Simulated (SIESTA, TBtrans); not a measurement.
# Transport through 9 layers of MgO(001) between ordered CoFe, Fe at both faces (100) leads (relaxed at zero bias, lead layers held), part 2 of 4

A study of how the conductance of 9 layers of MgO(001) between ordered CoFe, Fe at both faces (100) leads (relaxed at zero bias, lead layers held) changes with the level of theory. The current runs along the third cell vector; the first and last atoms are layers of the leads.

SIESTA 5.4.2 and TBtrans 5.4.2; PBE, numerical atomic orbitals (DZP), PseudoDojo norm-conserving files converted to PSML; other levels are named step by step (the session's first sound run).

So far. Step 2 (Relaxation with the leads held): The path lists 5 of the run's 6 geometries; the energy of the last one is missing from the table. From the first geometry to the last the energy changes by -0.111 eV. Step 3 (Bulk run of the lead): SIESTA lists orbital radii in bohr. The longest on the lead's atoms, 6.58 bohr, is 3.48 Å, so two such orbitals overlap up to 6.96 Å; the nearest atoms of layers two apart are 10.20 Å apart.

### Step 4. The junction at zero bias, case PBE, DZP, periodic

This step: PBE, numerical atomic orbitals (DZP), PseudoDojo norm-conserving files converted to PSML; periodic run of the junction (SIESTA 5.4.2).

System of this step: 9 layers of MgO(001) between ordered CoFe, Fe at both faces (100) leads as built, then relaxed. The cell holds 35 atoms: 8 Co, 9 Fe, 9 O and 9 Mg. Cell: a = 2.857 Å, b = 2.857 Å, c = 44.596 Å, α = 90.0°, β = 90.0°, γ = 90.0°. Regions: left electrode layer, 6 atoms (3 Co and 3 Fe); scattering region, 23 atoms (2 Co, 3 Fe, 9 O and 9 Mg); right electrode layer, 6 atoms (3 Co and 3 Fe). The structure's axis is c.

The junction runs as a periodic cell, and its Hamiltonian is saved for the transmission.

The input, DEV.fdf:

```
SystemLabel DEV
NumberOfAtoms 35
NumberOfSpecies 4
%block ChemicalSpeciesLabel
  1 27 Co
  2 26 Fe
  3 8 O
  4 12 Mg
%endblock ChemicalSpeciesLabel
LatticeConstant 1.0 Ang
%block LatticeVectors
  2.857000 0.000000 0.000000
  0.000000 2.857000 0.000000
  0.000000 0.000000 44.596000
%endblock LatticeVectors
AtomicCoordinatesFormat Ang
%block AtomicCoordinatesAndAtomicSpecies
  0.000000 0.000000 0.714250 1
  1.428500 1.428500 2.142750 2
  0.000000 0.000000 3.571250 1
  1.428500 1.428500 4.999750 2
  0.000000 0.000000 6.428250 1
  1.428500 1.428500 7.856750 2
  -0.000000 0.000000 9.296666 1
  1.428500 1.428500 10.634233 2
  1.428500 1.428500 12.890039 3
  0.000000 0.000000 12.840885 4
  0.000000 -0.000000 15.046971 3
  1.428500 1.428500 15.058088 4
  1.428500 1.428500 17.220916 3
  0.000000 0.000000 17.211613 4
  0.000000 0.000000 19.401470 3
  1.428500 1.428500 19.398899 4
  1.428500 1.428500 21.589631 3
  -0.000000 0.000000 21.591661 4
  0.000000 -0.000000 23.768439 3
  1.428500 1.428500 23.772095 4
  1.428500 1.428500 25.939609 3
  -0.000000 0.000000 25.934261 4
  0.000000 0.000000 28.117164 3
  1.428500 1.428500 28.107952 4
  1.428500 1.428500 30.278400 3
  -0.000000 0.000000 30.322098 4
  1.428500 1.428500 32.536946 2
  0.000000 0.000000 33.876070 1
  1.428500 1.428500 35.320815 2
  0.000000 0.000000 36.739250 1
  1.428500 1.428500 38.167750 2
  0.000000 0.000000 39.596250 1
  1.428500 1.428500 41.024750 2
  0.000000 0.000000 42.453250 1
  1.428500 1.428500 43.881750 2
%endblock AtomicCoordinatesAndAtomicSpecies
%block DM.InitSpin
  1 1.80
  2 2.60
  3 1.80
  4 2.60
  5 1.80
  6 2.60
  7 1.80
  8 2.60
  27 2.60
  28 1.80
  29 2.60
  30 1.80
  31 2.60
  32 1.80
  33 2.60
  34 1.80
  35 2.60
%endblock DM.InitSpin
XC.Functional GGA
XC.Authors PBE
PAO.BasisSize DZP
PAO.EnergyShift 0.01 Ry
PAO.SplitNorm 0.15
Mesh.Cutoff 300 Ry
ElectronicTemperature 300 K
Spin polarized
MaxSCFIterations 200
SCF.MustConverge true
SCF.DM.Tolerance 0.0001
SCF.H.Tolerance 0.001 eV
SCF.Mixer.Method Pulay
SCF.Mixer.Weight 0.05
SCF.Mixer.History 10
WriteMullikenPop 1
%block kgrid.MonkhorstPack
  10 0 0 0.0
  0 10 0 0.0
  0 0 2 0.0
%endblock kgrid.MonkhorstPack
%block TS.Elecs
  Left
  Right
%endblock TS.Elecs
%block TS.Elec.Left
  HS ELEC.TSHS
  DM-init bulk
  chemical-potential Left
  semi-inf-direction -A3
  electrode-position 1
  bulk true
  Eta 0.0001 eV
  Out-of-core false
  tbt.Out-of-core false
%endblock TS.Elec.Left
%block TS.Elec.Right
  HS ELEC.TSHS
  DM-init bulk
  chemical-potential Right
  semi-inf-direction +A3
  electrode-position end -1
  bulk true
  Eta 0.0001 eV
  Out-of-core false
  tbt.Out-of-core false
%endblock TS.Elec.Right
%block TS.ChemPots
  Left
  Right
%endblock TS.ChemPots
%block TS.ChemPot.Left
  mu V/2
  contour.eq
    begin
      C-Left
      T-Left
    end
%endblock TS.ChemPot.Left
%block TS.Contour.C-Left
  part circle
  from -120.0 eV + V/2 to -10 kT + V/2
  points 40
  method g-legendre
%endblock TS.Contour.C-Left
%block TS.Contour.T-Left
  part tail
  from prev to inf
  points 10
  method g-fermi
%endblock TS.Contour.T-Left
%block TS.ChemPot.Right
  mu -V/2
  contour.eq
    begin
      C-Right
      T-Right
    end
%endblock TS.ChemPot.Right
%block TS.Contour.C-Right
  part circle
  from -120.0 eV - V/2 to -10 kT - V/2
  points 40
  method g-legendre
%endblock TS.Contour.C-Right
%block TS.Contour.T-Right
  part tail
  from prev to inf
  points 10
  method g-fermi
%endblock TS.Contour.T-Right
TS.Elecs.Neglect.Principal true
TS.Contours.Eq.Pole 2.5 eV
%block TS.Contours.nEq
  neq
%endblock TS.Contours.nEq
%block TS.Contour.nEq.neq
  part line
  from -|V|/2 - 5 kT to |V|/2 + 5 kT
  delta 0.02 eV
  method mid-rule
%endblock TS.Contour.nEq.neq
Diag.ParallelOverK true
SaveElectrostaticPotential true
DM.UseSaveDM true
SolutionMethod diagon
TS.HS.Save true
```

Run with:

```bash
$ OMP_NUM_THREADS=1 mpirun -n 4 siesta DEV.fdf > periodic.scf0.out
```

Log:

```text
[set-up: chosen lines alone; mixer, timer, moment and ruler lines and repeats of a warning are left out throughout]
                           *  WELCOME TO SIESTA  *
reinit: Reading from file DEV.fdf
reinit: System Label: DEV
Semicore shell(s) with  8 electrons included in the valence for Co
Semicore shell(s) with  8 electrons included in the valence for Fe
Semicore shell(s) with  8 electrons included in the valence for Mg
# WARNING: This information might be incomplete!
siesta: System type = bulk
initatomlists: Number of atoms, orbitals, and projectors:     35   521   495
redata: Spin configuration                          = collinear
redata: Mesh Cutoff                                 =   300.0000 Ry
redata: Max. number of SCF Iter                     =      200
Total number of electrons:   424.000000
siesta: k-grid: Number of k-points = 116
Attempting to read DM from file... Failed...
InitMesh: MESH = 30 x 30 x 480 = 432000
InitMesh: Mesh cutoff (required, used) =   300.000   304.736 Ry
[...]
iscf     Eharris(eV)        E_KS(eV)     FreeEng(eV)     dDmax    Ef(eV) dHmax(eV)
   scf:    1   -82030.313588   -82439.362916   -82439.388385  0.623941 -1.782970108.267577
   scf:    2   -35539.760317   -67519.942982   -67519.987710  0.963594 -4.167523**********
   scf:    3   -68693.351968   -81002.019604   -81002.082565  0.986194 -2.719093446.951262
   scf:    4   -82092.292194   -82127.118859   -82127.154221  0.508031 -2.888304224.954966
   scf:    5   -82392.216814   -82429.028937   -82429.058351  0.407134 -2.906276116.249756
   scf:    6   -82627.202885   -82555.253606   -82555.277911  0.188504 -3.376628 48.383866
   scf:    7   -82586.690808   -82587.346699   -82587.379152  0.195348 -3.829483 18.813621
   scf:    8   -82581.017418   -82588.175968   -82588.208432  0.098872 -4.030665 24.432585
   scf:    9   -82592.090349   -82592.308292   -82592.341343  0.082685 -4.318107 30.542096
   scf:   10   -82605.703049   -82600.170938   -82600.204878  0.032482 -4.255342 17.706586
   scf:   11   -82604.502919   -82602.674805   -82602.709005  0.016770 -4.148370 13.131902
   scf:   12   -82605.178649   -82604.313310   -82604.346911  0.019661 -4.005456  5.773654
   scf:   13   -82604.700692   -82604.606181   -82604.639205  0.008618 -3.956325  1.828554
   scf:   14   -82604.657799   -82604.642772   -82604.675269  0.003855 -3.942051  0.923556
   scf:   15   -82604.780383   -82604.715494   -82604.747067  0.010396 -3.925139  1.180072
   scf:   16   -82604.866169   -82604.795261   -82604.825433  0.019133 -3.874292  0.373148
   scf:   17   -82604.817711   -82604.806871   -82604.836831  0.003852 -3.865203  0.156346
   scf:   18   -82604.820722   -82604.814102   -82604.843939  0.002889 -3.863162  0.320811
   scf:   19   -82604.829579   -82604.822176   -82604.851951  0.003523 -3.863682  0.252957
   scf:   20   -82604.836923   -82604.829892   -82604.859738  0.003377 -3.865266  0.189557
   scf:   21   -82604.841843   -82604.836670   -82604.866604  0.003147 -3.862995  0.273210
   scf:   22   -82604.841244   -82604.839176   -82604.869232  0.001201 -3.864592  0.070123
   scf:   23   -82604.840562   -82604.839866   -82604.869968  0.000586 -3.864110  0.063371
   scf:   24   -82604.842484   -82604.841174   -82604.871413  0.001425 -3.861846  0.088398
   scf:   25   -82604.844441   -82604.842720   -82604.873182  0.002619 -3.855931  0.052284
   scf:   26   -82604.843512   -82604.843078   -82604.873686  0.001592 -3.853094  0.036681
   scf:   27   -82604.843110   -82604.843099   -82604.873722  0.000294 -3.852653  0.021748
   scf:   28   -82604.843113   -82604.843109   -82604.873756  0.000204 -3.852562  0.015924
   scf:   29   -82604.843103   -82604.843106   -82604.873782  0.000273 -3.852191  0.023557
   scf:   30   -82604.843067   -82604.843086   -82604.873817  0.000567 -3.851285  0.010681
   scf:   31   -82604.843074   -82604.843080   -82604.873822  0.000090 -3.851072  0.005371
   scf:   32   -82604.843079   -82604.843080   -82604.873828  0.000117 -3.851161  0.009982
   scf:   33   -82604.843066   -82604.843074   -82604.873832  0.000091 -3.851005  0.007124
   scf:   34   -82604.843068   -82604.843071   -82604.873834  0.000057 -3.850947  0.005379
   scf:   35   -82604.843064   -82604.843068   -82604.873835  0.000036 -3.850890  0.004140
   scf:   36   -82604.843054   -82604.843061   -82604.873835  0.000066 -3.850768  0.002983
   scf:   37   -82604.843041   -82604.843051   -82604.873836  0.000093 -3.850648  0.003287
   scf:   38   -82604.843040   -82604.843046   -82604.873837  0.000046 -3.850576  0.002121
   scf:   39   -82604.843028   -82604.843037   -82604.873837  0.000083 -3.850498  0.001236
   scf:   40   -82604.843029   -82604.843033   -82604.873838  0.000041 -3.850538  0.000716
SCF Convergence by DM+H criterion
max |DM_out - DM_in|         :     0.0000407139
max |H_out - H_in|      (eV) :     0.0007158560
SCF cycle converged after 40 iterations
[...]
siesta: E_KS(eV) =           -82604.8430
[...]
Max    0.202516    constrained
[...]
siesta: Final energy (eV):
siesta:  Band Struct. =  -15206.887729
siesta:       Kinetic =   40005.251695
siesta:       Hartree =  113768.421032
siesta:         Edftu =       0.000000
siesta:       Eso     =       0.000000
siesta:    Ext. field =       0.000000
siesta:         Exch. =  -12775.303278
siesta:         Corr. =    -687.606485
siesta:     Bulk bias =       0.000000
siesta:   Exch.-corr. =  -13462.909763
siesta:  Ion-electron = -270082.228110
siesta:       Ion-ion =   47166.622114
siesta:       Ekinion =       0.000000
siesta: D3 dispersion =       0.000000
siesta:         Total =  -82604.843033
siesta:         Fermi =      -3.850538
[...]
WARNING: BASIS_ENTHALPY and BASIS_HARRIS_ENTHALPY files are deprecated. They will be removed in future releases.
[...]
Job completed
Job completed
```

Run time: 19 min. Hardware: 4 MPI ranks of Arm Neoverse V2, shared host; peak memory 1.4 GiB.

Numbers from this step:

```yaml
free_energy: -82604.8738 eV
fermi_energy: -3.851 eV
orbitals: 521
```

Mulliken moment by element, in μB:

```csv
element,atoms,mean,spread (r.m.s.),least,largest
Co,8,1.73,0.00,1.73,1.73
Fe,9,2.93,0.03,2.90,2.98
O,9,0.01,0.01,0.00,0.03
Mg,9,-0.01,0.02,-0.06,0.01
```

The atoms farthest from the mean of their element:

| atom | x, y, z (Å) | Mulliken moment (μB) |
| --- | --- | --- |
| Fe27 | 1.43, 1.43, 32.54 | 2.98 |
| Fe8 | 1.43, 1.43, 10.63 | 2.98 |
| Mg10 | 0.00, 0.00, 12.84 | -0.06 |
| Mg26 | 0.00, 0.00, 30.32 | -0.06 |
| Fe29 | 1.43, 1.43, 35.32 | 2.90 |
| Fe6 | 1.43, 1.43, 7.86 | 2.90 |
| O25 | 1.43, 1.43, 30.28 | 0.03 |
| O9 | 1.43, 1.43, 12.89 | 0.03 |

This run is periodic; the leads' self-energies come in only at the next step.

(Part 2 of 4 ends here.)

[Logs are printed without paths, hosts, clocks, repeated set-up lines and the standing remarks that a program may print on its own settings, such as how far it seeks lower states.]

[Hosts, paths, dates, database ids (printed as entryN), source tags and the programs' standing remarks are cut or masked in the printed files.]

[The hand estimate by Mott's formula is printed only where it lies within 25 % of the full integral.]
